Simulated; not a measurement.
# SrTiSe3: complex band structure

Aim: relax a made-up compound, SrTiSe3, and see how good a tunnel barrier it would be. It is built by putting Ti for Hf, Se for O in the SrHfO3 structure of space group Imma, with the volume rescaled by atomic radii. The parent structure comes from the Materials Project.

Method: r2SCAN DFT, plane waves, PAW files, in the first sound run; inputs show where later runs differ.

Most raw output is cut from this account.

The structure was built from a prototype and need not be the compound's stable phase.

**1. The structure**

It takes space group Imma (No. 74, orthorhombic). The conventional cell has a = 6.422 Å, b = 9.037 Å, c = 6.448 Å, α = 90.00°, β = 90.00°, γ = 90.00°. Nearest to Sr lie 12 Se at 2.80 to 3.64 Å. Ti has 6 Se at 2.30 to 2.31 Å nearest. Se has 2 Ti at 2.30 Å and 4 Sr at 2.94 to 3.49 Å nearest. Nearest to Se lie 2 Ti at 2.31 Å and 4 Sr at 2.80 to 3.64 Å. It derives from SrHfO3. Ti for Hf, Se for O in the SrHfO3 structure of space group Imma. Farther neighbours and most contacts between anions are not listed.

**2. Relaxing the new crystal**

The substituted atoms don't fit the parent's cell, so cell and atoms relax together. A small smearing keeps the run stable in case the gap closes on the way.

File input.yaml:

```yaml
crystal:
  lattice:
    - [-3.2108106824, 4.5185042645, 3.2242290955]
    - [3.2108106824, -4.5185042645, 3.2242290955]
    - [3.2108106824, 4.5185042645, -3.2242290955]
  atoms:
    - { symbol: Sr, position: [0.24225548, 0.49225548, 0.75] }
    - { symbol: Sr, position: [0.75774452, 0.50774452, 0.25] }
    - { symbol: Ti, position: [0.0, 0.0, 0.0] }
    - { symbol: Ti, position: [0.5, 0.0, 0.5] }
    - { symbol: Se, position: [0.78928059, 0.5, 0.78928059] }
    - { symbol: Se, position: [0.21071941, 0.0, 0.71071941] }
    - { symbol: Se, position: [0.21071941, 0.5, 0.21071941] }
    - { symbol: Se, position: [0.78928059, 0.0, 0.28928059] }
    - { symbol: Se, position: [0.67715003, 0.92715003, 0.75] }
    - { symbol: Se, position: [0.32284997, 0.07284997, 0.25] }
kpoints:
  mp_grid: { grid: [6, 6, 6] }
scf:
  occupations: { method: gaussian, width: 0.03 }
hamiltonian:
  xc: r2scan
output:
  forces: true
  stress: true
relax:
  f_tol: 0.02
  max_steps: 60
  cell: {}
```

Run with:

```sh
$ dft run input.yaml --threads 2 --pin off --max-ram 4096MiB --backend cpu --events-out ev --progress --plain --runs-dir out
```

Run time: 4.6 min. Hardware: 2 threads of Arm Neoverse V2, shared host; peak memory 1.7 GiB; 9.2 min of CPU time.

Step by step:

| step | energy less that of the first step (eV) | largest force component (eV/Å) | pressure (GPa) | volume (Å³) |
| --- | --- | --- | --- | --- |
| 1 | 0.0000 | 0.5607 | 34.46 | 187.11 |
| 2 | -3.7915 | 0.3946 | 14.65 | 212.50 |
| 3 | -5.1633 | 0.1428 | 3.76 | 235.79 |
| 4 | -5.3080 | 0.0744 | 0.67 | 245.31 |
| 5 | -5.3117 | 0.1013 | -0.01 | 247.71 |
| 6 | -5.3154 | 0.0382 | 0.03 | 247.75 |
| 7 | -5.3158 | 0.0065 | 0.01 | 247.82 |
| 8* | -5.3270 | 0.0060 | 0.01 | 247.82 |

Relaxation steps marked * repeat the geometry before them on a plane-wave basis chosen anew for their cell, so energy and pressure can jump there.

The run keeps the 8 symmetry operations that it works with, so distortions that break them were not tested.

| conventional cell, symmetrised | before | after | change |
| --- | --- | --- | --- |
| a (Å) | 6.422 | 7.013 | +9.2 % |
| b (Å) | 9.037 | 9.840 | +8.9 % |
| c (Å) | 6.448 | 7.182 | +11.4 % |
| volume (Å³/atom) | 18.71 | 24.78 | +32.4 % |

The atoms that moved most (Å, as changes of fractional coordinates times the final cell):

| atom | dx | dy | dz | length |
| --- | --- | --- | --- | --- |
| Se9 | 0.000 | 0.000 | -0.125 | 0.125 |
| Se10 | 0.000 | 0.000 | 0.125 | 0.125 |
| Se7 | 0.000 | -0.101 | 0.000 | 0.101 |
| Se5 | 0.000 | 0.101 | 0.000 | 0.101 |
| Se8 | 0.000 | 0.101 | 0.000 | 0.101 |
| Se6 | 0.000 | -0.101 | 0.000 | 0.101 |
| Sr2 | 0.000 | 0.000 | 0.042 | 0.042 |
| Sr1 | 0.000 | 0.000 | -0.042 | 0.042 |

The relaxed structure:

```cif
data_structure
_symmetry_space_group_name_H-M 'P 1'
_symmetry_Int_Tables_number 1
_cell_length_a 7.0283
_cell_length_b 7.0283
_cell_length_c 7.0283
_cell_angle_alpha 120.140
_cell_angle_beta 91.145
_cell_angle_gamma 118.549
_cell_volume 247.82
loop_
_atom_site_label
_atom_site_type_symbol
_atom_site_fract_x
_atom_site_fract_y
_atom_site_fract_z
_atom_site_occupancy
Sr1 Sr 0.23644 0.48644 0.75000 1
Sr2 Sr 0.76356 0.51356 0.25000 1
Ti3 Ti 0.00000 0.00000 0.00000 1
Ti4 Ti 0.50000 0.00000 0.50000 1
Se5 Se 0.79952 0.50000 0.79952 1
Se6 Se 0.20048 0.00000 0.70048 1
Se7 Se 0.20048 0.50000 0.20048 1
Se8 Se 0.79952 0.00000 0.29952 1
Se9 Se 0.65970 0.90970 0.75000 1
Se10 Se 0.34030 0.09030 0.25000 1
```

This step gave:

- free energy: -45003.7560 eV
- Fermi energy: 8.706 eV
- pressure: 0.01121 GPa

The largest force component on a free atom ends at 0.0060 eV/Å.

**3. The bulk crystal and its band edges**

The energy window and the wavevectors of the next steps follow from the band edges, so these are searched first, off the mesh as well.

File input.yaml:

```yaml
crystal:
  lattice:
    - [-3.5067467752, 4.9198783127, 3.5909536111]
    - [3.5067467752, -4.9198783127, 3.5909536111]
    - [3.5067467752, 4.9198783127, -3.5909536111]
  atoms:
    - { symbol: Sr, position: [0.2364384163, 0.4864384163, 0.75] }
    - { symbol: Sr, position: [0.7635615837, 0.5135615837, 0.25] }
    - { symbol: Ti, position: [0.0, 0.0, 0.0] }
    - { symbol: Ti, position: [0.5, 0.0, 0.5] }
    - { symbol: Se, position: [0.7995183584, 0.5, 0.7995183584] }
    - { symbol: Se, position: [0.2004816416, 0.0, 0.7004816416] }
    - { symbol: Se, position: [0.2004816416, 0.5, 0.2004816416] }
    - { symbol: Se, position: [0.7995183584, 0.0, 0.2995183584] }
    - { symbol: Se, position: [0.6596965058, 0.9096965058, 0.75] }
    - { symbol: Se, position: [0.3403034942, 0.0903034942, 0.25] }
kpoints:
  mp_grid: { grid: [6, 6, 6] }
  band_path: { path: [VBM, CBM], npoints: 30 }
scf:
  occupations: { method: fixed }
hamiltonian:
  xc: r2scan
output:
  eigenvalues: true
  write_potential: true
  write_density: true
  volumetric_format: npy
  elf: true
```

Run time: 2.5 min. Hardware: 2 threads; peak memory 1.7 GiB.

This step gave:

- Fermi energy: 8.635 eV
- gap on the k-mesh: 0.1427 eV
- gap on path: 0.1427 eV, by band count; negative where bands overlap
- direct gap on path: 0.1427 eV
- edge places on path: 0, 0 1/A along the path

Levels at VBM (eV): -5.51, -4.02, -4.01, -3.93, -3.90, -3.64, -3.62, -3.40, -3.36, -1.90, -1.15, -1.01, -0.87, -0.87, -0.50, -0.42, -0.09, 0.00, 0.14, 0.16, 0.50, 0.85, 1.17, 1.56, 1.69, 1.79, 3.35, 3.99, 4.32, 4.35, 4.61, 4.62.

Electrostatic potential energy in the ac plane of the cell as run, not the conventional one, at fractional y = 0.000, with atoms of Ti and Se within 0.2 Å of it. With pseudopotentials it is smooth inside the atoms' cores, unlike the true potential.

Ten even steps from '0' (-31 eV) to '9' (13 eV), each cell a mean:
```
00479999999999998620
13689999999986668742
67788899999864446876
88655589999855645898
97456558999855546899
96577658999864457999
97567558877787789999
98555467643478999999
99876787300148999999
99999986100037999999
99999986200047888899
99999997421367655589
99999888766787456558
99997656888886477658
99985444699997477558
99974564699998544468
78874554699999876777
34786556899999998864
01478888999999998730
00379999999999998610
```
Columns run along a (7.0 Å; values clipped at the 3rd and 97th percentile), rows up along c (7.0 Å). Atoms in or near the plane, at fractional coordinates: Ti at (0.00, 0.00), Ti at (0.50, 0.50), Se at (0.20, 0.70), Se at (0.80, 0.30).

Valence density in the ac plane of the cell as run, not the conventional one, at fractional y = 0.000, with atoms of Ti and Se within 0.2 Å of it. It is the smooth field of the valence electrons, not physical close to the nuclei.

Ten steps, logarithmic in the rise over the least value, from '_' (0 e/Å³) to '@' (36 e/Å³), each cell a mean:
```
**++::______________________........==**
==--....________________..::::::....::==
............__________..::--==--::......
__..::----::..________..--++**==::..____
__..--**##++::..______..::==++==::..____
__::++%%@@##--..______..::::--::..______
__..==##%%**--....__............________
__..::==++--::....::--::....____________
____....::......--++**++::______________
______________..==**##**--______________
______________..==****++--..........____
______________..::====--....::::--::..__
__________................::--**##++::..
________..::::::....____..::==%%@@##--..
______..::====--::..______::==%%%%**::..
______..--++**==::..______..::====--::..
____....::==++--::__________..::::::....
--::....::::--::..______________......--
**++::..........__________________..--++
##**--..__________________________..==**
```
Columns run along a (7.0 Å), rows up along c (7.0 Å). Atoms in or near the plane, at fractional coordinates: Ti at (0.00, 0.00), Ti at (0.50, 0.50), Se at (0.20, 0.70), Se at (0.80, 0.30).

ELF in the ac plane of the cell as run, not the conventional one, at fractional y = 0.000, with atoms of Ti and Se within 0.2 Å of it. It is the smooth field of the valence electrons, not physical close to the nuclei.

Values, 11 rows by 16 columns, each cell a mean:
```
0.47 0.50 0.19 0.27 0.22 0.12 0.06 0.05 0.28 0.63 0.73 0.73 0.68 0.40 0.37 0.54
0.23 0.43 0.68 0.76 0.71 0.54 0.20 0.09 0.53 0.78 0.76 0.68 0.77 0.76 0.40 0.16
0.49 0.74 0.63 0.45 0.68 0.77 0.52 0.17 0.49 0.76 0.74 0.63 0.75 0.77 0.50 0.16
0.61 0.77 0.54 0.28 0.60 0.79 0.51 0.14 0.21 0.49 0.73 0.78 0.73 0.55 0.20 0.14
0.46 0.75 0.78 0.74 0.73 0.51 0.34 0.52 0.51 0.44 0.22 0.33 0.25 0.12 0.06 0.09
0.13 0.26 0.37 0.35 0.29 0.13 0.41 0.44 0.24 0.57 0.20 0.35 0.51 0.56 0.52 0.30
0.27 0.05 0.12 0.32 0.49 0.45 0.31 0.42 0.41 0.33 0.49 0.75 0.69 0.71 0.80 0.71
0.31 0.16 0.52 0.74 0.78 0.79 0.74 0.46 0.15 0.36 0.75 0.73 0.28 0.28 0.70 0.72
0.19 0.31 0.73 0.78 0.62 0.64 0.78 0.69 0.24 0.24 0.65 0.77 0.67 0.67 0.75 0.57
0.31 0.26 0.53 0.78 0.75 0.76 0.79 0.67 0.20 0.06 0.25 0.50 0.65 0.61 0.40 0.35
0.31 0.56 0.22 0.43 0.59 0.61 0.55 0.31 0.07 0.10 0.18 0.21 0.22 0.13 0.39 0.48
```
Columns run along a (7.0 Å), rows up along c (7.0 Å). Atoms in or near the plane, at fractional coordinates: Ti at (0.00, 0.00), Ti at (0.50, 0.50), Se at (0.20, 0.70), Se at (0.80, 0.30).

The searched edges give 0.143 eV, as on the mesh.

**4. Complex bands**

This step: r2SCAN DFT, plane waves, PAW files; complex bands by layer matching along the plane's normal.

The same crystal is laid in a cell whose first two vectors span the (010) plane (indices of the standard conventional cell, whose axes can be ordered otherwise than in the bulk input). At fixed energy and wavevector in the plane the solver finds all kz, real and complex. A few wavevectors are listed, (0, 0) and (0.5, 0) in units of the plane's reciprocal vectors; the slowest state needn't be among them.

File input.yaml:

```yaml
crystal:
  lattice:
    - [7.181907222, 0.0, 0.0]
    - [0.0, 7.01349355, 0.0]
    - [3.590953611, 3.506746775, 4.919878313]
  atoms:
    - { symbol: Sr, position: [0.7364384163, 0.25, 0.5] }
    - { symbol: Sr, position: [0.2635615837, 0.75, 0.5] }
    - { symbol: Ti, position: [0.0, 0.0, 0.0] }
    - { symbol: Ti, position: [0.5, 0.5, 0.0] }
    - { symbol: Se, position: [0.7004816416, 0.7004816416, 0.0990367168] }
    - { symbol: Se, position: [0.2995183584, 0.7995183584, 0.9009632832] }
    - { symbol: Se, position: [0.2995183584, 0.2995183584, 0.9009632832] }
    - { symbol: Se, position: [0.7004816416, 0.2004816416, 0.0990367168] }
    - { symbol: Se, position: [0.1596965058, 0.25, 0.5] }
    - { symbol: Se, position: [0.8403034942, 0.75, 0.5] }
kpoints:
  mp_grid: { grid: [6, 6, 6] }
scf:
  occupations: { method: fixed }
hamiltonian:
  xc: r2scan
output:
  eigenvalues: true
  transmission:
    leads: [[0, 0]]
    kpoints: [[0.0, 0.0], [0.5, 0.0]]
    e_range: [-1.0, 1.14]
    de: 0.05
```

It took 4.8 min on 2 threads; peak memory 2.6 GiB; 8.9 min of CPU time.

Numbers from this step:

```
level to which the leads are filled                       : 0.07137 eV from the Fermi level
decay constant at the filling level, zone centre          : 0.06146 Å⁻¹
decay constant at the filling level, slowest listed point : 0.0615 Å⁻¹
```

K parallel (0, 0); values up to 1.5 1/Å, a degenerate pair printed once or twice; energies at which all values exceed this have no row. The Im kz of the slowest decaying states by energy, zero at the highest filled level on the SCF mesh:

| energy (eV) | decay 1 (Å⁻¹) | decay 2 (Å⁻¹) | decay 3 (Å⁻¹) | decay 4 (Å⁻¹) |
| --- | --- | --- | --- | --- |
| -1.000 | 0.0106 | 0.0690 | 0.0915 | 0.643 |
| -0.900 | 0.0179 | 0.145 | 0.180 | 0.598 |
| -0.800 | 0.0588 | 0.178 | 0.201 | 0.533 |
| -0.700 | 0.0829 | 0.203 | 0.210 | 0.457 |
| -0.600 | 0.0903 | 0.215 | 0.224 | 0.360 |
| -0.500 | 0.0789 | 0.204 | 0.217 | 0.242 |
| -0.350 | 0.0868 | 0.111 | 0.217 | 0.267 |
| -0.250 | 0.0984 | 0.142 | 0.157 | 0.216 |
| -0.150 | 0.0991 | 0.165 | 0.184 | 0.213 |
| -0.050 | 0.0348 | 0.0901 | 0.158 | 0.184 |
| 0.000 | 0.00649 | 0.0506 | 0.0814 | 0.187 |
| 0.050 | 0.0615 | 0.0685 | 0.131 | 0.201 |
| 0.150 | 0.0654 | 0.0916 | 0.148 | 0.199 |
| 0.250 | 0.0861 | 0.136 | 0.183 | 0.192 |
| 0.350 | 0.0910 | 0.111 | 0.184 | 0.227 |
| 0.450 | 0.0686 | 0.0921 | 0.174 | 0.247 |
| 0.600 | 0.0853 | 0.153 | 0.262 | 0.263 |
| 0.700 | 0.0725 | 0.134 | 0.260 | 0.270 |
| 0.800 | 0.0446 | 0.106 | 0.275 | 0.397 |
| 0.900 | 0.0450 | 0.278 | 0.506 | 0.569 |
| 1.000 | 0.279 | 0.428 | 0.553 | 0.593 |
| 1.100 | 0.0828 | 0.274 | 0.367 | 0.534 |

K parallel (0, 0). Re kz of states that move upwards against energy, zero at the highest filled level on the SCF mesh:

| energy (eV) | channel 1 (Å⁻¹) | channel 2 (Å⁻¹) | channel 3 (Å⁻¹) | channel 4 (Å⁻¹) | channel 5 (Å⁻¹) |
| --- | --- | --- | --- | --- | --- |
| -1.000 | -0.433 | -0.399 | -0.224 | -0.0931 | - |
| -0.900 | -0.407 | -0.270 | -0.202 | -0.0420 | - |
| -0.800 | -0.380 | -0.202 | -0.183 | 0.0372 | - |
| -0.700 | -0.349 | -0.165 | -0.147 | 0.0753 | - |
| -0.600 | -0.310 | -0.147 | -0.0935 | 0.120 | - |
| -0.500 | -0.225 | -0.128 | -0.00592 | 0.211 | - |
| -0.350 | -0.216 | -0.0972 | 0.169 | - | - |
| -0.250 | -0.0736 | - | - | - | - |
| -0.150 | -0.0431 | - | - | - | - |
| -0.050 | - | - | - | - | - |
| 0.000 | - | - | - | - | - |
| 0.050 | - | - | - | - | - |
| 0.150 | -0.531 | 0.0214 | - | - | - |
| 0.250 | 0.0856 | - | - | - | - |
| 0.350 | 0.126 | - | - | - | - |
| 0.450 | 0.163 | - | - | - | - |
| 0.600 | 0.0961 | 0.216 | - | - | - |
| 0.700 | 0.142 | 0.253 | - | - | - |
| 0.800 | -0.455 | 0.181 | 0.291 | - | - |
| 0.900 | -0.302 | 0.0536 | 0.217 | 0.336 | - |
| 1.000 | -0.518 | -0.222 | 0.0995 | 0.251 | 0.401 |
| 1.100 | -0.140 | 0.142 | 0.286 | - | - |

K parallel (0.5, 0); values up to 1.5 1/Å, a degenerate pair printed once or twice; energies at which all values exceed this have no row. Table of Im kz of the slowest decaying states by energy, zero at the highest filled level on the SCF mesh:

| energy (eV) | decay 1 (Å⁻¹) | decay 2 (Å⁻¹) | decay 3 (Å⁻¹) | decay 4 (Å⁻¹) |
| --- | --- | --- | --- | --- |
| -1.000 | 0.0230 | 0.0576 | 0.386 | 0.594 |
| -0.850 | 0.116 | 0.321 | 0.569 | 0.609 |
| -0.700 | 0.0585 | 0.167 | 0.192 | 0.539 |
| -0.550 | 0.0958 | 0.198 | 0.499 | 0.534 |
| -0.400 | 0.248 | 0.315 | 0.388 | 0.423 |
| -0.250 | 0.0863 | 0.255 | 0.384 | 0.403 |
| -0.100 | 0.132 | 0.267 | 0.389 | 0.407 |
| 0.000 | 0.150 | 0.274 | 0.365 | 0.389 |
| 0.050 | 0.158 | 0.278 | 0.351 | 0.388 |
| 0.200 | 0.175 | 0.291 | 0.324 | 0.381 |
| 0.350 | 0.188 | 0.309 | 0.315 | 0.366 |
| 0.500 | 0.199 | 0.301 | 0.336 | 0.339 |
| 0.650 | 0.218 | 0.265 | 0.286 | 0.290 |
| 0.800 | 0.184 | 0.219 | 0.224 | 0.473 |
| 0.950 | 0.109 | 0.124 | 0.135 | 0.424 |
| 1.100 | 0.0156 | 0.0731 | 0.104 | 0.287 |

At the listed wavevectors the last open channel is at -0.10 eV and the next at +0.15 eV on the grid. At +0.05 eV, the grid energy nearest the filling level (the middle of the gap on the SCF mesh), the slowest state at the listed wavevectors decays with κ = 0.0615 Å⁻¹, its amplitude falling by e over 16 Å. Through 1 nm of this crystal that state's transmission falls by exp(−2 × 0.0615 Å⁻¹ × 10 Å) = 0.29.

**5. Decay over the two-dimensional zone**

The listed points could miss the slowest state, so one energy near mid-gap is solved on a mesh of 8×8.

input.yaml, as its differences from that of step 4:

```diff
@@ -24,6 +24,2 @@
   eigenvalues: true
-  transmission:
-    leads: [[0, 0]]
-    kpoints: [[0.0, 0.0], [0.5, 0.0]]
-    e_range: [-1.0, 1.14]
-    de: 0.05
+  transmission: { leads: [[0, 0]], kmesh: [8, 8], e_range: [0.07, 0.08], de: 0.05 }
```

Wall time 6.5 min (2 threads); peak memory 2.8 GiB; 13 min of CPU time.

Numbers from this step:

```
least decay constant on the mesh : 0.0616 Å⁻¹
```

(Part 1 of 2 ends here.)

[Logs are printed without paths, hosts, clocks, repeated set-up lines and the standing remarks that a program may print on its own settings, such as how far it seeks lower states.]

[Hosts, paths, dates, database ids (printed as entryN), source tags and the programs' standing remarks are cut or masked in the printed files.]
